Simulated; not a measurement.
# Barriers and T(E) in SiC/NbC, part 3 of 5

Aim: where the metal's Fermi level sits in the semiconductor's gap in SiC/NbC, and what the stack passes. The semiconductor is SiC zinc blende(111), undoped, with its far face capped by hydrogen, and the metal is NbC rock salt(111), with SiC wurtzite(0001) between them (whole bilayers). After relaxation the nearest pair at the metal is C–Si at 1.86 Å, along the normal. The common net has a side of 3.097 Å, which strains the semiconductor by +0.0 %, the layer between by +0.2 % and the metal by -2.7 %, against typed lattice constants near PBE's. The first steps treat the bulk crystals alone.

PBE DFT, plane waves, PAW files (the session's first sound run).

So far. Step 4 (Relaxation): The largest force component on a free atom ends at 0.018 eV/Å. The work functions of the outer faces are 3.38 and 6.87 eV.

### 5. T(E) from the semiconductor into the metal, atomic planes in the barrier 8, gap between the electrodes 12.03 Å

This step: PBE DFT, plane waves, PAW files; ballistic transmission by layer matching between semi-infinite leads.

System of this step: SiC/NbC. The cell holds 36 atoms: 18 C, 11 Si, 6 Nb and 1 H. Cell: a = 3.097 Å, b = 3.097 Å, c = 58.628 Å, α = 90.0°, β = 90.0°, γ = 120.0°. Regions: left electrode, 14 atoms (7 C and 7 Si); barrier, 8 atoms (4 C and 4 Si); right electrode, 13 atoms (7 C and 6 Nb). Vacuum lies along c.

The semiconductor is one lead and the metal the other. The lead's open channels mark its band edges against the Fermi level.

File input.yaml:

```yaml
crystal:
  lattice:
    - [3.097, 0.0, 0.0]
    - [-1.5485, 2.6820806755, 0.0]
    - [0.0, 0.0, 58.6284151749]
  atoms:
    - { symbol: C, position: [0.66666667, 0.33333333, 0.1381582629] }
    - { symbol: Si, position: [0.0, 0.0, 0.1489398837] }
    - { symbol: C, position: [0.0, 0.0, 0.1812887556] }
    - { symbol: Si, position: [0.33333333, 0.66666667, 0.1920703763] }
    - { symbol: C, position: [0.33333333, 0.66666667, 0.2244192483] }
    - { symbol: Si, position: [0.66666667, 0.33333333, 0.235200869] }
    - { symbol: C, position: [0.66666667, 0.33333333, 0.267549741] }
    - { symbol: Si, position: [0.0, 0.0, 0.2783313617] }
    - { symbol: C, position: [0.0, 0.0, 0.3106802336] }
    - { symbol: Si, position: [0.33333333, 0.66666667, 0.3214618543] }
    - { symbol: C, position: [0.33333333, 0.66666667, 0.3538107263] }
    - { symbol: Si, position: [0.66666667, 0.33333333, 0.364592347] }
    - { symbol: C, position: [0.66666667, 0.33333333, 0.3969476618] }
    - { symbol: Si, position: [0.0, 0.0, 0.4077396344] }
    - { symbol: C, position: [0.0, 0.0, 0.440101307] }
    - { symbol: Si, position: [0.33333333, 0.66666667, 0.4509791794] }
    - { symbol: C, position: [0.33333333, 0.66666667, 0.4834308602] }
    - { symbol: Si, position: [0.0, 0.0, 0.4942993826] }
    - { symbol: C, position: [0.0, 0.0, 0.5267485232] }
    - { symbol: Si, position: [0.33333333, 0.66666667, 0.5376640205] }
    - { symbol: C, position: [0.33333333, 0.66666667, 0.5701582913] }
    - { symbol: Si, position: [0.0, 0.0, 0.581124178] }
    - { symbol: C, position: [0.0, 0.0, 0.6129262595] }
    - { symbol: Nb, position: [0.33333333, 0.66666667, 0.6339717099] }
    - { symbol: C, position: [0.66666667, 0.33333333, 0.6559868481] }
    - { symbol: Nb, position: [0.0, 0.0, 0.6784485603] }
    - { symbol: C, position: [0.33333333, 0.66666667, 0.7009102725] }
    - { symbol: Nb, position: [0.66666667, 0.33333333, 0.7233719848] }
    - { symbol: C, position: [0.0, 0.0, 0.745833697] }
    - { symbol: Nb, position: [0.33333333, 0.66666667, 0.7682954092] }
    - { symbol: C, position: [0.66666667, 0.33333333, 0.7907571214] }
    - { symbol: Nb, position: [0.0, 0.0, 0.8132188336] }
    - { symbol: C, position: [0.33333333, 0.66666667, 0.8356805459] }
    - { symbol: Nb, position: [0.66666667, 0.33333333, 0.8581422581] }
    - { symbol: C, position: [0.0, 0.0, 0.8806039703] }
    - { symbol: H, position: [0.66666667, 0.33333333, 0.1193960297] }
kpoints:
  mp_grid: { grid: [12, 12, 1] }
scf:
  occupations: { method: fermi_dirac, width: 0.1 }
  max_iter: 150
hamiltonian:
  xc: pbe
efield:
  axis: 3
  dipole_correction: true
output:
  transmission:
    kmesh: [18, 18]
    e_range: [-2.5, 2.5]
    de: 0.05
    leads: [[5, 7], [28, 30]]
  dos: { projected: true, e_range: [-6, 5], de: 0.05 }
  write_potential: true
  write_density: true
  volumetric_format: npy
  elf: true
```

Started as:

```console
> dft run input.yaml --threads 4 --pin off --max-ram 16384MiB --backend cpu --events-out ev --progress --plain --runs-dir out
```

Numbers of over 12 decimals in the logs are rounded to 6 here.

The log of the run:

```text
[...]
Crystal: 36 atoms, lattice volume = 486.991 Å³
Basis set: ecut = 420 eV, 9483 PW (Γ)
Bands: 134, of which v1, the nominal top of the filled ones, is band 98 counted from 1 (97 counted from 0)
Symmetry: 6 space group operations
[...]
k-points: 19 of 144 (time reversal used)
[...]
SCF iter   1: F=—  HF=-38846.690518 eV  |F-HF|=—  |Δ(HF+E_count)|=         —  Δρ=7.90e-3  dr2=7.58e0  ethr=1.77e-3  p=-0.182 e·Å  D=-6.77e-2 V/Å  ΔV_dip=3.97 eV  dr2_dipole=1.53e-2  V_vac-E_F(+/−)=6.30/2.30 eV  ⟨swp⟩=8.5  Hψ=13544  notcnv=0  defer=121
[...]
SCF iter  19: F=-38846.510671 eV  HF=-38846.510671 eV  |F-HF|=3.91e-8  |Δ(HF+E_count)|=   2.09e-8  Δρ=2.73e-6  dr2=5.70e-8  ethr=5.13e-11  p=-0.135 e·Å  D=-5.00e-2 V/Å  ΔV_dip=2.93 eV  dr2_dipole=5.36e-9  V_vac-E_F(+/−)=6.53/3.60 eV  ⟨swp⟩=20.1  Hψ=10385  notcnv=0
WARN: efield: at this solve's end the planar-averaged density reaches 4.17e-5 e/Å³ inside the ramp window [0.9329, 0.0671] (bound 1e-5 e/Å³); the window's nearer edge stands 3.07 Å from this solve's nearest atom along the axis. Its work functions, free energy, forces, stress, dipole, levels and responses can be off, and this figure does not tell by how much. A short vacuum, a low `basis.ecutwfc` or `basis.ecutrho_ratio` and negative occupations (`scf.occupations.method`) can put density there. See the manual's quickstart, § The vacuum guard
SCF 1 converged in 19 iterations: F = -38846.510671 eV  dr2 = 5.70e-8
[...]
transmission: 174 of 1739 steps passed
transmission: 348 of 1739 steps passed
[...]
transmission: 1739 of 1739 steps passed
WARN: The output density's exchange-correlation potential varies sharply where the density is thin. Do not read a vacuum level from v_tot or v_xc, or from such a field of the output density. On a cell that repeats whose density bears no net charge and no dipole along the vacuum's axis use v_es (v_loc + v_h of the components); under efield.dipole_correction with no amplitude use v_es + v_field, which holds any externa [...]
SCF converged after 19 iterations
Free energy (F): -38846.510671 eV
[...]
Internal energy: -38846.311001 eV  (E = F + TS)
E sigma→0 (E₀):  -38846.410836 eV
Entropy (-TS):   -0.199670 eV (-5.546 meV/atom)
Fermi energy:    8.720087 eV
Dipole field:    D = -0.049954 V/Å  (p = -0.134440 e·Å, saw-weighted, corrected)
Work function:   Φ+ = 6.5255 eV   Φ− = 3.5969 eV
[...]
Vacuum region:   at the solve's end the planar-averaged density reaches 4.17e-5 e/Å³ inside the ramp window [0.9329, 0.0671] (bound 1e-5 e/Å³)
[...]
--- Band table (eV; the first three rows and the last of 19) ---
  k-point 0: bands = [... 94 lower, 8.4624, 8.4624, 8.4881, 8.4881, 8.8289, 9.1497, 9.1497, 9.2602, ... 32 higher]
  k-point 1: bands = [... 94 lower, 8.1589, 8.2636, 8.5384, 8.7170, 9.0541, 9.2675, 9.2921, 9.5363, ... 32 higher]
  k-point 2: bands = [... 94 lower, 7.9690, 8.0659, 8.1875, 8.5162, 8.7459, 9.1971, 9.3258, 9.6414, ... 32 higher]
  k-point 18: bands = [... 94 lower, 7.9390, 7.9437, 9.7977, 9.8197, 9.8279, 10.2300, 10.2991, 10.5016, ... 32 higher]
--- Transmission ---
  basis      : 73 plane waves across, 47 finite elements along
  points     : 37, standing for a mesh of 18 x 18
  energies   : 101 from -2.500000 to 2.500000 eV about the Fermi level, 0.050000 eV apart; the leads are filled to 0.000000 eV, and channels, transmission and decay are at 0.000000 eV
  crystal 0  : C1Si1, at the sites [5, 7], period 2.5287 Å, over 21.49 Å; its Hamiltonian steps by up to 4.8 meV
    offset         : up to 0.0000 Å between an atom of the period and one for which it stands
    channels       : 0.000000e0 a spin
    conductance    : none, the energies end too early or step too widely for 300 K: set another output.transmission.e_range or a lower de, or, where they end at an eighth of basis.ecutwfc, a higher one
    slowest decay  : 0.1713 /Å at (0.0000, 0.0000)
  crystal 1  : C1Nb1, at the sites [28, 30], period 2.6338 Å, over 14.49 Å; its Hamiltonian steps by up to 54.6 meV: too much for a lead, lay more layers or, if its atoms are ordered, name the step of that order
[...]
channels       : 1.092593e0 a spin
[...]
slowest decay  : 0.1244 /Å at (0.3333, 0.2778)
  junction   : crystal 0 to crystal 1, 19.48 to 42.54 Å
    transmission   : 0.000000e0 a spin
[...]
```

Elapsed: 2.4 min, on 4 threads of Arm Neoverse V2, shared host; peak memory 2.4 GiB.

The column dr2 measures how far the density is from self-consistency, as an energy; F and HF (Harris–Foulkes) agree once it is small.

This step gave:

- free energy: -38846.5107 eV
- Fermi energy: 8.720 eV
- level to which the leads are filled: 0 eV from the Fermi level
- transmission at the Fermi level (a spin, zone mean): 0
- channels of the lower lead: 0
- channels of the upper lead: 1.093
- potential step in the lower lead: 4.8 meV
- potential step in the upper lead: 54.6 meV

One spin. Transmission, zone mean against energy, zero at the Fermi level:

| energy (eV) | transmission, zone mean |
| --- | --- |
| -2.50 | 0.228 |
| -2.35 | 0.196 |
| -2.25 | 0.123 |
| -2.10 | 0.150 |
| -1.95 | 0.109 |
| -1.80 | 0.111 |
| -1.75 | 0.150 |
| -1.70 | 0.136 |
| -1.55 | 0.113 |
| -1.40 | 0.145 |
| -1.30 | 0.105 |
| -1.20 | 0.147 |
| -1.15 | 0.116 |
| -1.00 | 0.0731 |
| -0.90 | 0.0428 |
| -0.75 | 0.0275 |
| -0.60 | 0 |
| -0.45 | 0 |
| -0.35 | 0 |
| -0.20 | 0 |
| -0.05 | 0 |
| 0.00 | 0 |
| 0.05 | 0 |
| 0.20 | 0 |
| 0.35 | 0 |
| 0.45 | 0 |
| 0.60 | 0 |
| 0.75 | 0 |
| 0.90 | 9.0e-5 |
| 1.00 | 2.4e-4 |
| 1.15 | 5.0e-4 |
| 1.30 | 9.1e-4 |
| 1.40 | 0.00122 |
| 1.55 | 0.00184 |
| 1.70 | 0.00157 |
| 1.80 | 0.00138 |
| 1.95 | 0.00109 |
| 2.10 | 0.00215 |
| 2.25 | 4.0e-4 |
| 2.35 | 7.1e-4 |
| 2.50 | 0.00256 |

One spin. Table of open channels, zone mean by energy, zero at the Fermi level:

| energy (eV) | lower lead | upper lead |
| --- | --- | --- |
| -2.400 | 1.65 | 0.593 |
| -2.200 | 1.56 | 0.444 |
| -2.000 | 1.41 | 0.352 |
| -1.800 | 1.30 | 0.315 |
| -1.600 | 0.972 | 0.367 |
| -1.400 | 0.75 | 0.488 |
| -1.200 | 0.528 | 0.636 |
| -1.000 | 0.380 | 0.75 |
| -0.800 | 0.157 | 0.917 |
| -0.600 | 0 | 0.892 |
| -0.400 | 0 | 1.08 |
| -0.200 | 0 | 1.15 |
| 0.000 | 0 | 1.09 |
| 0.200 | 0 | 1.31 |
| 0.400 | 0 | 1.38 |
| 0.600 | 0 | 1.38 |
| 0.800 | 0.00926 | 1.43 |
| 1.000 | 0.0648 | 1.73 |
| 1.200 | 0.0648 | 1.69 |
| 1.400 | 0.139 | 1.58 |
| 1.600 | 0.176 | 1.75 |
| 1.800 | 0.213 | 1.88 |
| 2.000 | 0.306 | 2.16 |
| 2.200 | 0.343 | 1.85 |
| 2.400 | 0.435 | 1.65 |

Projected DOS an atom over height of the atomic layer and energy from the Fermi level. Layers: H C Si C Si C Si C Si C Si C Si C Si C Si C Si C Si C Si C Nb C Nb C Nb C Nb C Nb C Nb C; projections on atoms miss part of the total, and the computed bands can run out at the top of the range; a column is the mean of 3 neighbouring layers, the last of those left over.

Values in states/eV, 22 rows by 12 columns, each cell a mean:
```
0.27 0.28 0.33 0.27 0.31 0.28 0.35 0.28 0.27 0.18 0.23 0.22
0.25 0.31 0.39 0.34 0.36 0.25 0.25 0.20 0.48 0.28 0.34 0.72
0.16 0.14 0.18 0.16 0.19 0.20 0.27 0.28 1.17 0.45 0.76 0.99
0.15 0.15 0.15 0.13 0.17 0.23 0.30 0.18 1.08 1.00 1.25 0.47
0.07 0.12 0.15 0.13 0.14 0.13 0.10 0.09 0.74 0.56 0.85 0.49
0.03 0.08 0.08 0.07 0.09 0.05 0.01 0.07 0.94 0.72 1.18 0.69
0.01 0.05 0.05 0.04 0.06 0.03 0.01 0.06 0.82 0.52 0.75 0.49
0.00 0.02 0.04 0.04 0.03 0.01 0.00 0.06 0.57 0.46 0.67 0.35
0.00 0.00 0.00 0.00 0.00 0.00 0.00 0.07 0.44 0.39 0.57 0.34
0.00 0.00 0.00 0.00 0.00 0.00 0.01 0.13 0.38 0.36 0.44 0.46
0.00 0.00 0.00 0.00 0.00 0.01 0.02 0.21 0.28 0.25 0.33 0.65
0.10 0.10 0.07 0.12 0.07 0.15 0.15 0.79 0.55 0.34 0.39 0.57
0.19 0.30 0.23 0.35 0.21 0.34 0.23 0.30 0.21 0.14 0.19 0.64
0.27 0.55 0.38 0.56 0.39 0.54 0.42 0.50 0.20 0.14 0.15 0.31
0.34 0.66 0.42 0.60 0.45 0.69 0.53 0.68 0.30 0.23 0.22 0.38
0.33 0.62 0.46 0.61 0.45 0.63 0.49 0.53 0.34 0.23 0.25 0.67
0.34 0.63 0.50 0.61 0.46 0.60 0.47 0.51 0.47 0.35 0.34 0.37
0.30 0.61 0.47 0.58 0.47 0.50 0.35 0.41 0.85 0.64 0.72 0.81
0.33 0.48 0.35 0.45 0.39 0.45 0.34 0.40 1.48 1.56 1.61 0.80
0.33 0.35 0.34 0.38 0.33 0.36 0.29 0.32 0.84 1.19 1.14 0.47
0.43 0.33 0.33 0.38 0.33 0.38 0.34 0.30 0.50 0.51 0.53 0.30
0.21 0.28 0.27 0.33 0.26 0.29 0.22 0.20 0.42 0.48 0.48 0.24
```
Columns: height of the atomic layer (Å) from 7.94 to 50.3 (not evenly spaced); rows upwards: energy from the Fermi level (eV) from -6 to 5.

Valence density in the ca plane at fractional y = 0.333, with atoms of C and Si and Nb and H within 0.2 Å of it. It is the smooth field of the valence electrons, not physical close to the nuclei.

Values in e/Å³, 5 rows by 16 columns, each cell a mean:
```
0.2 0.1 0.2 0.1 0.1 0.2 0.1 0.2 0.3 0.7 0.8 0.3 0.3 1.7 1.9 0.3
0.1 0.1 0.1 0.1 0.1 0.1 0.1 0.1 0.2 1.2 1.3 0.2 0.2 3.3 3.5 0.2
0.2 0.1 0.2 0.1 0.1 0.2 0.1 0.2 0.3 0.7 0.8 0.3 0.3 1.7 1.9 0.3
0.5 0.2 0.6 0.3 0.4 0.6 0.2 0.4 0.7 0.4 0.4 0.7 0.5 0.4 0.4 0.5
0.5 0.2 0.6 0.3 0.4 0.6 0.2 0.4 0.7 0.4 0.4 0.7 0.5 0.4 0.4 0.5
```
Columns run along c (16.0 Å, from fractional 0.49 to 0.76 of the cell), rows up along a (3.1 Å). Atoms in or near the plane, at fractional coordinates: C at (0.66, 0.67), Nb at (0.72, 0.67).

ELF in the ca plane at fractional y = 0.333, with atoms of C and Si and Nb and H within 0.2 Å of it. It is the smooth field of the valence electrons, not physical close to the nuclei.

Ten even steps from '0' (0.00 × 1e-1) to '9' (9.96 × 1e-1), each cell a mean:
```
00000000000000013677668874112454212477535677
00000000000000037999964674100111001332138864
00000000000000148999960364000000001221348850
00000000000000037999865774100111001343237865
00000000000000002566568874113554212577534567
00000000000000000001136653346887423567631235
00000000000000000000023432357898434566520023
00000000000000000011246763246787423577631246
```
Columns run along c (16.0 Å, from fractional 0.00 to 0.27 of the cell), rows up along a (3.1 Å). Atoms in or near the plane, at fractional coordinates: C at (0.14, 0.67), Si at (0.24, 0.67), C at (0.27, 0.67), H at (0.12, 0.67).

Electrostatic potential energy in the ca plane at fractional y = 0.333, with atoms of C and Si and Nb and H within 0.2 Å of it. With pseudopotentials it is smooth inside the atoms' cores, unlike the true potential.

Ten even steps from '0' (-45 eV) to '9' (14 eV), each cell a mean:
```
99999999999999999999878899999989998755689878
99999999999999999867313899999999998400277313
99999999999999999614101799999999997200166101
99999999999999999877414899999999998510377414
99999999999999999999888899999889999866789888
99999999999999999999988789998778999888999988
99999999999999999999987788988778999899999987
99999999999999999999988889998888999888899988
```
Columns run along c (16.0 Å, from fractional 0.01 to 0.28 of the cell; values clipped at the 3rd and 97th percentile), rows up along a (3.1 Å). Atoms in or near the plane, at fractional coordinates: C at (0.14, 0.67), Si at (0.24, 0.67), C at (0.27, 0.67), H at (0.12, 0.67).

The semiconductor's channels close between -0.65 and +0.80 eV. In the worse lead the potential repeats within 55 meV, which the program flags as too much for a lead, so the metal lead, which has this step, is on the short side. At one or more of this run's solves the program warned of density in the dipole ramp over its bound, where dipole, forces and levels can be off.

[end of part 3 of 5]

[Logs are printed without paths, hosts, clocks, repeated set-up lines and the standing remarks that a program may print on its own settings, such as how far it seeks lower states.]

[Hosts, paths, dates, database ids (printed as entryN), source tags and the programs' standing remarks are cut or masked in the printed files.]
